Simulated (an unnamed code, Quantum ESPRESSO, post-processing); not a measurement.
# 1T-SiS2, 1 layer in an electric field, part 2 of 2

How does 1T-SiS2, 1 layer respond to a gate-like field without added charge?

Quantum ESPRESSO 7.5; plane-wave DFT, PBEsol, GBRV ultrasoft pseudopotentials; geometry and cross-check by the unnamed code with PAW datasets.

So far. Step 13 (Band structure: field -0.2 V/Å): Along this path the valence top lies between Γ and M and the conduction bottom at M. Step 14 (Density by pp.x): The density integrates to 16.000 electrons, as the 16 of the input ask.

**16. Charge moved by a field of 0.2 V/Å**

Numbers from this step:

| Item | Value |
| --- | --- |
| largest charge moved across a plane | 0.001104 e/Å² |
| dipole step | -0.9178 eV |

Table of planar mean by z:

```
z (Å)  planar mean (e/Å³)
  2.5              5.3e-8
  3.0              1.8e-7
  3.5              6.0e-7
  4.0              2.0e-6
  4.5              6.6e-6
  5.0              2.1e-5
  5.5              6.3e-5
  6.0              1.8e-4
  6.5              4.3e-4
  7.0              7.1e-4
  7.5              4.8e-4
  8.0              2.4e-4
  8.5              5.0e-5
  9.0             -3.4e-4
  9.5              1.5e-4
 10.0              2.6e-4
 10.5             -2.0e-4
 11.0             -2.8e-4
 11.5             -6.8e-4
 12.0             -6.2e-4
 12.5             -3.0e-4
 13.0             -1.1e-4
 13.5             -3.5e-5
 14.0             -1.1e-5
 14.5             -3.2e-6
 15.0             -9.0e-7
 15.5             -2.5e-7
 16.0             -6.9e-8
```

Table of running integral, electrons below z by z:

z (Å), running integral, electrons below z (e/Å²) and a bar:
```
      3.0    0.00000 
      3.5    0.00000 
      4.0    0.00000 
      4.5    0.00000 
      5.0    0.00001 
      5.5    0.00003 #
      6.0    0.00009 ###
      6.5    0.00026 #######
      7.0    0.00056 ###############
      7.5    0.00088 ########################
      8.0    0.00102 ############################
      8.5    0.00110 ##############################
      9.0    0.00098 ###########################
      9.5    0.00093 #########################
     10.0    0.00109 ##############################
     10.5    0.00106 #############################
     11.0    0.00093 #########################
     11.5    0.00068 ##################
     12.0    0.00033 #########
     12.5    0.00013 ###
     13.0    0.00004 #
     13.5    0.00001 
     14.0    0.00000 
     14.5    0.00000 
     15.0    0.00000 
     15.5    0.00000
```

**17. Polarisability from the dipole between 0 and 0.1 V/A**

Numbers from this step:

- change of slope in the vacuum: 0.10000 eV/Å
- polarisability a cell: 3.445 Å³
- sheet polarisability 4πα/A: 4.590 Å

The change of the potential energy, second field less first by z:

```csv
z (Å),"change of the potential energy, second field less first (eV)"
0.0,-0.355
0.5,-0.660
1.0,-0.610
1.5,-0.560
2.0,-0.510
2.5,-0.460
3.0,-0.410
3.5,-0.360
4.0,-0.310
4.5,-0.260
5.0,-0.210
5.5,-0.161
6.0,-0.113
6.5,-0.0695
7.0,-0.0358
7.5,-0.0170
8.0,-0.00935
8.5,-0.00727
9.0,-0.00562
9.5,0.00179
10.0,0.00685
10.5,0.00737
11.0,0.0114
11.5,0.0227
12.0,0.0482
12.5,0.0871
13.0,0.133
13.5,0.182
14.0,0.231
14.5,0.281
15.0,0.331
15.5,0.381
16.0,0.431
16.5,0.481
17.0,0.531
17.5,0.581
18.0,0.631
18.5,0.162
```

**18. Dipole against field**

The dipole along the normal, dipole moment by applied field:

```
applied field (V/Å)  dipole along the normal, dipole moment (e·Å)
             -0.200                                       -0.0478
              0.000                                             0
              0.100                                        0.0239
              0.200                                        0.0478
```

**19. Cross-check with the unnamed code: field 0.1 V/Å**

As a check, the same structure is run in the unnamed code.

Level of this step: plane-wave DFT, PBE, unnamed-code PAW (unnamed code).

Input file input.yaml:

```yaml
crystal:
  lattice:
    - [3.2999775094, 0.0, 0.0]
    - [-1.6499887547, 2.8578643551, 0.0]
    - [0.0, 0.0, 18.788854382]
  atoms:
    - { symbol: S, position: [0.6666666667, 0.3333333333, 0.4295406153] }
    - { symbol: Si, position: [0.0, 0.0, 0.4999999706] }
    - { symbol: S, position: [0.3333333333, 0.6666666667, 0.5704594141] }
kpoints:
  mp_grid: { grid: [12, 12, 1] }
hamiltonian:
  xc: pbe
scf:
  occupations: { method: fermi_dirac, width: 0.054 }
  convergence: { dr2_threshold: 1.0e-09 }
efield:
  axis: 3
  dipole_correction: true
  ramp_position: 0.97
  ramp_width: 0.04
  amplitude: 0.1
output:
  write_potential: true
  write_density: true
  volumetric_format: npy
```

Run with:

```bash
$ dft run input.yaml --threads 2 --pin off --max-ram 4096MiB --backend cpu --events-out ev --progress --plain --runs-dir out
```

The job ended after 3.4 s (2 threads of AMD EPYC 7R43, shared host; peak memory 0.39 GiB).

Numbers from this step:

| Item | Value |
| --- | --- |
| free energy | -2441.5988 eV |
| Fermi energy | -1.874 eV |
| gap by band count | 1.407 eV |
| dipole along the normal | 0.02386 e·Å |

At 0.1 V/Å the unnamed code's dipole is 0.0239 e Å against 0.0239 from pw.x, under another functional.

**20. Cross-check with the unnamed code: field -0.1 V/Å**

input.yaml, as its differences from the input of step 19:

```diff
@@ -21,3 +21,3 @@
   ramp_width: 0.04
-  amplitude: 0.1
+  amplitude: -0.1
 output:
```

It took 3.5 s on 2 threads; peak memory 0.39 GiB.

Read from the output:

| Item | Value |
| --- | --- |
| Fermi energy | -1.903 eV |
| dipole along the normal | -0.02386 e·Å |

**21. Dipole against field, the unnamed code**

The dipole along the normal, dipole moment by applied field:

```
applied field (V/Å)  dipole along the normal, dipole moment (e·Å)
            -0.1000                                       -0.0239
             0.0000                                        6.6e-6
             0.1000                                        0.0239
```

**22. Ground state, with ecutwfc = 50 and ecutrho = 250**

How much does a setting matter? One run is repeated with a change.

Level of this step: plane-wave DFT, PBEsol, GBRV ultrasoft pseudopotentials (Quantum ESPRESSO 7.5).

Input file f1.w0.in:

```
&control
  prefix = 'f1.w0'
  outdir = './out'
  pseudo_dir = './pseudo'
  calculation = 'scf'
  tprnfor = .true.
  tefield = .true.
  dipfield = .true.
/
&system
  ibrav = 0
  nat = 3
  ntyp = 2
  ecutwfc = 50
  ecutrho = 250
  occupations = 'smearing'
  smearing = 'fd'
  degauss = 0.004
  edir = 3
  emaxpos = 0.97
  eopreg = 0.04
  eamp = 0.00194469
/
&electrons
  conv_thr = 1e-09
  mixing_beta = 0.4
  electron_maxstep = 120
  mixing_mode = 'plain'
/
ATOMIC_SPECIES
  S   32.0600  s_pbesol_v1.4.uspp.F.UPF
  Si  28.0850  si_pbesol_v1.uspp.F.UPF
CELL_PARAMETERS angstrom
  3.29997750941526 0.00000000000000 0.00000000000000
  -1.64998875470763 2.85786435507092 -0.00000000000000
  0.00000000000000 -0.00000000000000 18.78885438200000
ATOMIC_POSITIONS crystal
  S   0.666666666667 0.333333333333 0.429540615347
  Si  -0.000000000000 0.000000000000 0.499999970575
  S   0.333333333333 0.666666666667 0.570459414078
K_POINTS automatic
  12 12 1 0 0 0
```

Run with:

```bash
$ OMP_NUM_THREADS=1 mpirun -n 2 pw.x -nk 2 -in f1.w0.in > f1.w0.out
```

Beside the run it was changed from:

```
                     quantity   this run  unchanged run  difference
dipole along the normal (e·Å)    0.02390        0.02392     -2.1e-5
             free energy (eV)  -785.3446      -785.3439     -6.8e-4
               SCF iterations         13              8
```

The free energy moves by -0.23 meV an atom.

This run starts from superposed atoms, the unchanged one from a saved density, so their iteration counts don't compare.

The physical values in this table move by up to 0.087 %.

**23. SCF with pw.x, with mixing_beta = 1.0 and mixing_ndim = 1**

One more run, with a changed input.

Input file f1.bad.in:

```
&control
  prefix = 'f1.bad'
  outdir = './out'
  pseudo_dir = './pseudo'
  calculation = 'scf'
  tprnfor = .true.
  tefield = .true.
  dipfield = .true.
/
&system
  ibrav = 0
  nat = 3
  ntyp = 2
  ecutwfc = 40
  ecutrho = 200
  occupations = 'smearing'
  smearing = 'fd'
  degauss = 0.004
  edir = 3
  emaxpos = 0.97
  eopreg = 0.04
  eamp = 0.00194469
/
&electrons
  conv_thr = 1e-09
  mixing_beta = 1.0
  electron_maxstep = 75
  mixing_mode = 'plain'
  mixing_ndim = 1
/
ATOMIC_SPECIES
  S   32.0600  s_pbesol_v1.4.uspp.F.UPF
  Si  28.0850  si_pbesol_v1.uspp.F.UPF
CELL_PARAMETERS angstrom
  3.29997750941526 0.00000000000000 0.00000000000000
  -1.64998875470763 2.85786435507092 -0.00000000000000
  0.00000000000000 -0.00000000000000 18.78885438200000
ATOMIC_POSITIONS crystal
  S   0.666666666667 0.333333333333 0.429540615347
  Si  -0.000000000000 0.000000000000 0.499999970575
  S   0.333333333333 0.666666666667 0.570459414078
K_POINTS automatic
  12 12 1 0 0 0
```

Run with:

```bash
$ OMP_NUM_THREADS=1 mpirun -n 2 pw.x -nk 2 -in f1.bad.in > f1.bad.out
```

Residual by cycle:

cycle, log10 residual and a bar from the least value:
```
        1       -1.2 ##
        2       -0.8 #####
        4       -1.4 
        5       -0.9 ####
        6        0.0 ##########
        7       -0.7 #####
        9        0.7 ###############
       10        0.7 ###############
       11        1.8 #######################
       12        1.6 #####################
       14        2.8 ##############################
       15        2.4 ###########################
```

The run ended with an error.

After 15 cycles the residual stands at 233, against 2.5 at cycle 8 and a least value of 0.039.

The fault put into the input: mixing far too strong (electrons.mixing_beta = 1.0 and electrons.mixing_ndim = 1).

The message is a late symptom: the SCF loop had diverged, with an estimated accuracy of 233 Ry in its last cycle.

**24. By hand**

α = Δp/E = (0.02392 − (0.00000)) e Å / 0.1 V/Å = 0.2392 e Å²/V; times e/(4πε₀) = 14.40 V Å this is 3.445 Å³. With A = 9.431 Å², 4πα/A = 4.590 Å.

**25. Outcome**

```json
{
  "polarisability along the normal, a cell": "3.44 Å³",
  "sheet polarisability 4πα/A": "4.59 Å",
  "dipole without a field": "0 e·Å",
  "Kohn-Sham ionisation potential, upper face": "6.48 eV",
  "gap along the path at 0 V/Å": "1.31 eV",
  "gap along the path at 0.2 V/Å": "1.31 eV",
  "gap along the path at -0.2 V/Å": "1.31 eV"
}
```

In words: The sheet answers a field with a polarisability of 3.44 Å³ a cell, or 4πα/A = 4.59 Å (PBEsol, GBRV ultrasoft). In pw.x the dipole follows the field linearly over the range tried. A perfect conductor 4.59 Å thick would screen alike; the outer atoms lie 2.65 Å apart. At 0.1 V/Å the sheet takes 0.459 eV off the potential drop. At 0.2 V/Å the gap along the path is unchanged within 0.01 eV. Quantum ESPRESSO and the unnamed code give 3.445 and 3.435 Å³ for the polarisability (pw.x from 0 and 0.1 V/Å, the unnamed code from ±0.1 V/Å, under PBE), which agree. The ions stay at their zero-field places, so this is the electrons' response alone. Semilocal gaps are too small, and in strong fields empty levels can belong to the vacuum.

[Logs are printed without paths, hosts, clocks, repeated set-up lines and the standing remarks that a program may print on its own settings, such as how far it seeks lower states.]

[Hosts, paths, dates, database ids (printed as entryN), source tags and the programs' standing remarks are cut or masked in the printed files.]

[Maps of the electrostatic potential energy from the unnamed code leave out the sawtooth potential of an applied field or a dipole correction, so their vacuum need not be flat; planar profiles and work functions include it.]
